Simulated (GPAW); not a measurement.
# Ballistic transport through a Ga chain with one Si atom in line, from relaxation to T(E)

Aim: the conductance of a Ga chain with one Si atom in line after relaxation, and whether geometry, basis or functional moves it most.

Method: GPAW LCAO, PAW setups; relaxation of the junction within the symmetry of its start, lead ends held, in the first sound run; inputs show where later runs differ, in GPAW 26.7.0.

## 1. Set-up

The cell holds 13 atoms: 12 Ga and 1 Si. Cell: a = 9.000 Å, b = 9.000 Å, c = 32.784 Å, α = 90.0°, β = 90.0°, γ = 90.0°. Regions: left lead, 6 atoms (6 Ga); channel, 1 atom (1 Si); right lead, 6 atoms (6 Ga). Vacuum lies along a and b. The structure is stacked along c, and the current runs across the ab planes.

## 2. Relaxing the atoms

Transmission follows bond lengths closely, so the atoms between the held lead ends are relaxed first, within whatever symmetry the start has.

The input, run.py:

```python
import json
from ase import Atoms
from ase.constraints import FixAtoms
from ase.optimize import BFGS
from gpaw import GPAW, FermiDirac

device = Atoms(
    ['Ga', 'Ga', 'Ga', 'Ga', 'Ga', 'Ga', 'Si', 'Ga', 'Ga', 'Ga', 'Ga', 'Ga', 'Ga'],
    positions=[
        [4.50000, 4.50000, 1.27500],
        [4.50000, 4.50000, 3.82500],
        [4.50000, 4.50000, 6.37500],
        [4.50000, 4.50000, 8.92500],
        [4.50000, 4.50000, 11.47500],
        [4.50000, 4.50000, 14.02500],
        [4.50000, 4.50000, 16.39190],
        [4.50000, 4.50000, 18.75880],
        [4.50000, 4.50000, 21.30880],
        [4.50000, 4.50000, 23.85880],
        [4.50000, 4.50000, 26.40880],
        [4.50000, 4.50000, 28.95880],
        [4.50000, 4.50000, 31.50880]],
    cell=[[9.0, 0.0, 0.0], [0.0, 9.0, 0.0], [0.0, 0.0, 32.7838]],
    pbc=True)

device.set_constraint(FixAtoms([0, 1, 2, 3, 4, 8, 9, 10, 11, 12]))
device.calc = GPAW(mode='lcao', basis='dzp', xc='PBE', h=0.18,
                   kpts={'size': (1, 1, 3), 'gamma': True},
                   symmetry={'tolerance': 1e-3, 'extra_ids': [1, 1, 1, 1, 1, 0, 0, 0, 1, 1, 1, 1, 1]},
                   occupations=FermiDirac(0.1), maxiter=250,
                   mixer=dict(beta=0.1, nmaxold=8, weight=100.0),
                   convergence=dict(density=0.0001), txt='relax.txt')
path = []
opt = BFGS(device, maxstep=0.15)
opt.attach(lambda: path.append((device.get_potential_energy(), device.positions.tolist(), device.get_forces().tolist())))
relaxed = bool(opt.run(fmax=0.05, steps=50))
json.dump(dict(relaxed=relaxed, path=path, positions=device.positions.tolist(), moments=device.get_magnetic_moments().tolist(),
               forces=device.get_forces(apply_constraint=False).tolist()), open('result.json', 'w'))
```

The run is started by

```
$ OMP_NUM_THREADS=1 OPENBLAS_NUM_THREADS=1 python run.py
```

Log:

```text
Step          Energy          fmax
BFGS:    0      -21.448642        0.279057
BFGS:    1      -21.450681        0.236966
BFGS:    2      -21.455796        0.008560
```

Wall time 96 s (1 thread of Arm Neoverse V2, shared host); peak memory 1.5 GiB.

Relaxation path:

| step | energy less that of the first step (eV) | largest force (eV/Å) |
| --- | --- | --- |
| 1 | 0.0000 | 0.2791 |
| 2 | -0.0023 | 0.2370 |
| 3 | -0.0082 | 0.0086 |

The atoms that moved most (Å):

| atom | dx | dy | dz | length |
| --- | --- | --- | --- | --- |
| Ga8 | 0.000 | 0.000 | -0.026 | 0.026 |
| Ga6 | 0.000 | 0.000 | 0.026 | 0.026 |

The relaxation lowered the energy of the cell by 0.00823 eV (energies extrapolated to zero smearing; the optimiser's log prints free energies). The largest force left on a free atom is 0.0086 eV/Å.

## 3. GPAW, dzp

Localised orbitals split the wire into layers that couple to their neighbours alone, which is what the Green's function method needs; double zeta with polarisation is the usual level for numbers.

This step: GPAW LCAO, PAW setups; Landauer transmission from Green's functions with principal layers (ASE), zero bias (GPAW 26.7.0).

The input, run.py:

```python
import json
import numpy as np
from ase import Atoms
from ase.transport.calculators import TransportCalculator
from gpaw import GPAW, FermiDirac
from gpaw.lcao.tools import get_lcao_hamiltonian
from scipy.linalg import eigh

# The junction with lead layers at both ends, along the third cell vector
device = Atoms(
    ['Ga', 'Ga', 'Ga', 'Ga', 'Ga', 'Ga', 'Si', 'Ga', 'Ga', 'Ga', 'Ga', 'Ga', 'Ga'],
    positions=[
        [4.50000, 4.50000, 1.27500],
        [4.50000, 4.50000, 3.82500],
        [4.50000, 4.50000, 6.37500],
        [4.50000, 4.50000, 8.92500],
        [4.50000, 4.50000, 11.47500],
        [4.50000, 4.50000, 14.05143],
        [4.50000, 4.50000, 16.39190],
        [4.50000, 4.50000, 18.73237],
        [4.50000, 4.50000, 21.30880],
        [4.50000, 4.50000, 23.85880],
        [4.50000, 4.50000, 26.40880],
        [4.50000, 4.50000, 28.95880],
        [4.50000, 4.50000, 31.50880]],
    cell=[[9.0, 0.0, 0.0], [0.0, 9.0, 0.0], [0.0, 0.0, 32.7838]],
    pbc=True)

# One principal layer of the lead: the first 3 atoms of the device
lead = Atoms(
    ['Ga', 'Ga', 'Ga'],
    positions=[
        [4.50000, 4.50000, 1.27500],
        [4.50000, 4.50000, 3.82500],
        [4.50000, 4.50000, 6.37500]],
    cell=[[9.0, 0.0, 0.0], [0.0, 9.0, 0.0], [0.0, 0.0, 7.65]],
    pbc=True)

settings = dict(mode='lcao', basis='dzp', xc='PBE', h=0.2,
                occupations=FermiDirac(0.1), maxiter=250,
                mixer=dict(beta=0.1, nmaxold=8, weight=100.0),
                convergence=dict(density=0.0001))
energies = np.arange(-2, 2 + 1e-9, 0.025)
eta = 0.0001
n1, n2 = 1, 1
# k and -k transmit alike, so half of the mesh across the current serves
mesh = [(i, j) for i in range(n1) for j in range(n2) if (i, j) <= (-i % n1, -j % n2)]
weights = np.array([1 if (i, j) == (-i % n1, -j % n2) else 2 for i, j in mesh]) / (n1 * n2)


def ground_state(atoms, size, txt):
    atoms.calc = GPAW(kpts={'size': size, 'gamma': True}, symmetry={'tolerance': 1e-3}, txt=txt, **settings)
    atoms.get_potential_energy()
    return atoms.calc.get_fermi_level()


def blocks(atoms, fermi, points, nz, cells):
    """H - E_F S and S between cell 0 and the cells above it, at each point across the current."""
    kz = np.arange(nz) / nz
    calc = atoms.calc.fixed_density(kpts=[(*k, z) for k in points for z in kz], symmetry='off', txt=None)
    H, S = get_lcao_hamiltonian(calc)
    H = (H - fermi * S).reshape(len(H), len(points), nz, *S.shape[1:])
    S = S.reshape(H.shape[1:])
    phases = [np.exp(-2j * np.pi * kz * R) / nz for R in cells]
    return [(np.einsum('skzij,z->ksij', H, p), np.einsum('kzij,z->kij', S, p)) for p in phases]


def pair(a, b):
    return np.block([[a, b], [b.T.conj(), a]])


def count_channels(h, s, cells, nk=240):
    """Half the number of times that the lead's bands cross each energy, unfolded to its shortest repeat."""
    b = len(h) // cells
    bands = []
    for k in (np.arange(nk + 1) + 0.5) / nk:
        hk, sk = h[:b, :b].copy(), s[:b, :b].copy()
        for R in range(1, cells):
            phase, block = np.exp(2j * np.pi * k * R), slice(R * b, (R + 1) * b)
            hk += h[:b, block] * phase + (h[:b, block] * phase).T.conj()
            sk += s[:b, block] * phase + (s[:b, block] * phase).T.conj()
        w, u = eigh(sk)
        x = u[:, w > 1e-5] / w[w > 1e-5]**0.5  # drop near-dependent combinations
        bands.append(np.r_[eigh(x.T.conj() @ hk @ x, eigvals_only=True), [1e9] * (w <= 1e-5).sum()])
    below = np.array(bands)[:, :, None] < energies
    return (below[1:] != below[:-1]).sum((0, 1)) / 2


fermi_lead = ground_state(lead, (1, 1, 15), 'lead.txt')
fermi_device = ground_state(device, (1, 1, 3), 'device.txt')
T, channels, eigen, tail, misfit, shifts = [], [], [], 0.0, 0.0, []
for first in range(0, len(mesh), 657):
    points = [(i / n1, j / n2) for i, j in mesh[first:first + 657]]
    (H0k, S0k), (H1k, S1k), (H2k, _) = blocks(lead, fermi_lead, points, 5, range(3))
    [(Hk, Sk)] = blocks(device, fermi_device, points, 2, [0])
    tail = max(tail, abs(H2k).max())
    for H0, S0, H1, S1, H, S in zip(H0k, S0k, H1k, S1k, Hk, Sk):
        n = len(S0)
        # Shift the lead onto the potential of the device's first layer
        shift = ((H[:, 0, 0] - H0[:, 0, 0]) / S0[0, 0]).real.mean()
        shifts.append(shift)
        misfit = max(misfit, abs(H[:, :n, :n] - H0 - shift * S0).max())
        Tk, Ck, Ek = [], [], []
        for s in range(len(H)):
            t = s % len(H0)  # a lead without moments serves both spins
            h1, s1 = pair(H0[t] + shift * S0, H1[t] + shift * S1), pair(S0, S1)
            leads = dict(h1=h1, s1=s1, energies=energies, eta=eta, eta1=eta, eta2=eta)
            calc = TransportCalculator(h=H[s], s=S, eigenchannels=3, **leads)
            Tk.append(calc.get_transmission())
            Ek.append(np.sort(calc.eigenchannels_ne, axis=0)[::-1])
            Ck.append(count_channels(h1, s1, 6))
        T.append(Tk)
        channels.append(Ck)
        eigen.append(Ek)
T, channels = np.array(T), np.array(channels)
mean, open_channels = np.einsum('kse,k->se', T, weights), np.einsum('kse,k->se', channels, weights)

print(f'basis functions: device {len(S)}, principal layer {n}')
print(f'Fermi level: lead {fermi_lead:.4f} eV, device {fermi_device:.4f} eV; lead shifted by {np.mean(shifts):.4f} eV')
print(f'largest coupling past the next layer {tail:.2e} eV, largest misfit of the first layer {misfit:.3f} eV')
print('  E-E_F (eV)   ' + 'T (one spin)  channels')
for e, t, c in zip(energies, mean.T, open_channels.T):
    print(f'{e:10.3f}  ', *[f'{x:11.4e}' for x in t], *[f'{x:9.4f}' for x in c])

kT = 8.617333e-5 * 300
fine = np.linspace(energies[0], energies[-1], 4001)
both = np.exp(np.interp(fine, energies, np.log(np.maximum(mean.sum(0) * 2 / len(mean), 1e-30))))
fermi = lambda mu: 1 / (1 + np.exp(np.clip((fine - mu) / kT, -200, 200)))
slope = fermi(0) * (1 - fermi(0)) / kT
G = np.trapezoid(both * slope, fine) / 2
seebeck = -np.trapezoid(both * slope * fine, fine) / (2 * G * 300) * 1e6
print(f'conductance at 300 K: {G:.5g} G0 a cell; thermopower {seebeck:.4g} uV/K')
bias = [0.1, 0.2, 0.5, 1.0, 1.5, 2.0]
current = [38.74 * np.trapezoid(both * (fermi(V / 2) - fermi(-V / 2)), fine) for V in bias]
for V, I in zip(bias, current):
    print(f'current from the zero-bias T(E) at {V} V: {I:.5g} uA')
zero = abs(energies).argmin()
json.dump(dict(energies=energies.tolist(), T=mean.tolist(), channels=open_channels.tolist(), G=G, seebeck=seebeck,
               bias=bias, current=current, tail=tail, misfit=misfit, shift=np.mean(shifts), n_device=len(S), n_lead=n,
               fermi=[fermi_lead, fermi_device], energy=device.get_potential_energy(),
               moments=device.get_magnetic_moments().tolist(), mesh=mesh, weights=weights.tolist(),
               T_k=T[:, :, zero].tolist(), eigen=np.array(eigen[0]).tolist()), open('result.json', 'w'))
```

Log:

```text
basis functions: device 169, principal layer 39
Fermi level: lead -2.8498 eV, device -2.9555 eV; lead shifted by -0.0192 eV
largest coupling past the next layer 6.03e-05 eV, largest misfit of the first layer 0.039 eV
  E-E_F (eV)   T (one spin)  [channel counts left out]
    -2.000    9.0445e-01
    -1.975    9.0459e-01
    -1.950    9.0475e-01
    -1.925    9.0492e-01
    -1.900    9.0510e-01
    -1.875    9.0529e-01
    -1.850    9.0550e-01
    -1.825    9.0572e-01
    -1.800    9.0596e-01
    -1.775    9.0622e-01
    -1.750    9.0650e-01
    -1.725    9.0681e-01
    -1.700    9.0713e-01
    -1.675    9.0746e-01
    -1.650    9.0776e-01
    -1.625    9.0796e-01
[...]
1.825    2.8075e+00
     1.850    2.8153e+00
     1.875    2.8230e+00
     1.900    2.8304e+00
     1.925    2.8377e+00
     1.950    2.8447e+00
     1.975    2.8515e+00
     2.000    2.8581e+00
conductance at 300 K: 2.1844 G0 a cell; thermopower -1.804 uV/K
current from the zero-bias T(E) at 0.1 V: 16.864 uA
current from the zero-bias T(E) at 0.2 V: 33.348 uA
current from the zero-bias T(E) at 0.5 V: 76.643 uA
current from the zero-bias T(E) at 1.0 V: 135.54 uA
current from the zero-bias T(E) at 1.5 V: 194.83 uA
current from the zero-bias T(E) at 2.0 V: 256.72 uA
```

Wall time 39 s (1 thread); peak memory 1.1 GiB.

This step gave:

- conductance: 2.184 G₀
- thermopower: -1.804 μV/K
- largest coupling past the next principal layer: 6.03e-5 eV
- largest misfit of the first principal layer: 0.03885 eV
- shift that aligns the lead: -0.01922 eV
- basis functions of the junction: 169
- basis functions of a principal layer: 39
- transmission at the Fermi level (one spin): 2.205

One spin. Transmission, zone mean against energy, zero at the Fermi level:

energy (eV), transmission, zone mean and a bar:
```
   -2.000       0.90 #########
   -1.900       0.91 ##########
   -1.800       0.91 ##########
   -1.700       0.91 ##########
   -1.600       0.91 ##########
   -1.500       0.00 
   -1.400       0.88 #########
   -1.300       0.90 #########
   -1.200       0.90 #########
   -1.100       0.90 #########
   -1.000       0.91 ##########
   -0.900       0.91 ##########
   -0.800       0.91 ##########
   -0.700       0.91 ##########
   -0.600       0.91 ##########
   -0.500       0.91 ##########
   -0.400       0.91 ##########
   -0.300       0.91 ##########
   -0.200       1.43 ###############
   -0.100       2.06 ######################
    0.000       2.20 #######################
    0.100       2.17 #######################
    0.200       2.12 ######################
    0.300       2.10 ######################
    0.400       2.08 ######################
    0.500       2.11 ######################
    0.600       2.14 ######################
    0.700       2.18 #######################
    0.800       2.23 #######################
    0.900       2.30 ########################
    1.000       2.38 #########################
    1.100       2.45 ##########################
    1.200       2.52 ##########################
    1.300       2.59 ###########################
    1.400       2.64 ############################
    1.500       2.69 ############################
    1.600       2.73 #############################
    1.700       2.77 #############################
    1.800       2.80 #############################
    1.900       2.83 ##############################
    2.000       2.86 ##############################
```

Not self-consistent under bias; the bias window is split evenly. Table of current through one cell, from the zero-bias transmission by bias:

| bias (V) | current through one cell, from the zero-bias transmission (μA) |
| --- | --- |
| 0.100 | 16.9 |
| 0.200 | 33.3 |
| 0.500 | 76.6 |
| 1.000 | 136 |
| 1.500 | 195 |
| 2.000 | 257 |

Table of transmission of the three most open eigenchannels by energy, zero at the Fermi level:

| energy (eV) | channel 1 | channel 2 | channel 3 |
| --- | --- | --- | --- |
| -2.000 | 0.904 | 2.7e-12 | 0 |
| -1.900 | 0.905 | 2.6e-12 | 0 |
| -1.800 | 0.906 | 2.5e-12 | 0 |
| -1.700 | 0.907 | 2.5e-12 | 0 |
| -1.600 | 0.908 | 2.4e-12 | 0 |
| -1.500 | 2.3e-5 | 2.4e-12 | 0 |
| -1.400 | 0.880 | 2.3e-12 | 0 |
| -1.300 | 0.898 | 2.3e-12 | 0 |
| -1.200 | 0.902 | 2.2e-12 | 0 |
| -1.100 | 0.904 | 2.2e-12 | 0 |
| -1.000 | 0.906 | 2.1e-12 | 0 |
| -0.900 | 0.908 | 2.1e-12 | 0 |
| -0.800 | 0.909 | 2.0e-12 | 0 |
| -0.700 | 0.910 | 1.9e-12 | 0 |
| -0.600 | 0.911 | 1.9e-12 | 0 |
| -0.500 | 0.912 | 1.8e-12 | 0 |
| -0.400 | 0.912 | 3.5e-8 | 3.5e-8 |
| -0.300 | 0.913 | 8.4e-9 | 8.4e-9 |
| -0.200 | 0.913 | 0.259 | 0.259 |
| -0.100 | 0.913 | 0.571 | 0.571 |
| 0.000 | 0.913 | 0.646 | 0.646 |
| 0.100 | 0.913 | 0.629 | 0.629 |
| 0.200 | 0.913 | 0.605 | 0.605 |
| 0.300 | 0.913 | 0.592 | 0.592 |
| 0.400 | 0.912 | 0.583 | 0.583 |
| 0.500 | 0.912 | 0.598 | 0.598 |
| 0.600 | 0.912 | 0.612 | 0.612 |
| 0.700 | 0.912 | 0.633 | 0.633 |
| 0.800 | 0.912 | 0.661 | 0.661 |
| 0.900 | 0.912 | 0.695 | 0.695 |
| 1.000 | 0.912 | 0.732 | 0.732 |
| 1.100 | 0.912 | 0.770 | 0.770 |
| 1.200 | 0.913 | 0.805 | 0.805 |
| 1.300 | 0.913 | 0.837 | 0.837 |
| 1.400 | 0.914 | 0.864 | 0.864 |
| 1.500 | 0.915 | 0.887 | 0.887 |
| 1.600 | 0.916 | 0.907 | 0.907 |
| 1.700 | 0.924 | 0.924 | 0.917 |
| 1.800 | 0.941 | 0.941 | 0.919 |
| 1.900 | 0.955 | 0.955 | 0.920 |
| 2.000 | 0.968 | 0.968 | 0.921 |

Couplings past the next layer reach 6.0e-5 eV, small enough to drop; the matrix elements of the cell's first layer differ from the bulk lead's by up to 0.039 eV. That layer keeps its own values in the calculation, and only beyond it is the lead taken as perfect. The Fermi levels of lead and junction count from different zeros of potential, one for each periodic cell; with both set to zero, the small remaining shift is what aligns them. By hand: G = 2.184 × 77.48 μS = 169 μS, a resistance of 5.91 kΩ; at 0.1 V a linear junction would pass 16.9 μA, and the integral over the bias window gives 16.9 μA. Mott's formula, S = -(π²/3)(k_B²T/e) d ln T/dE, has the prefactor 7.33 μV/K·eV at 300 K; T = 2.196 at -0.025 eV and 2.204 at 0.025 eV give a slope of 0.0695 per eV and S = -0.509 μV/K, beside -1.80 μV/K from the thermal integral, which interpolates the same grid.

(Continued in part 2 of 3.)

[Logs are printed without paths, hosts, clocks, repeated set-up lines and the standing remarks that a program may print on its own settings, such as how far it seeks lower states.]

[Hosts, paths, dates, database ids (printed as entryN), source tags and the programs' standing remarks are cut or masked in the printed files.]
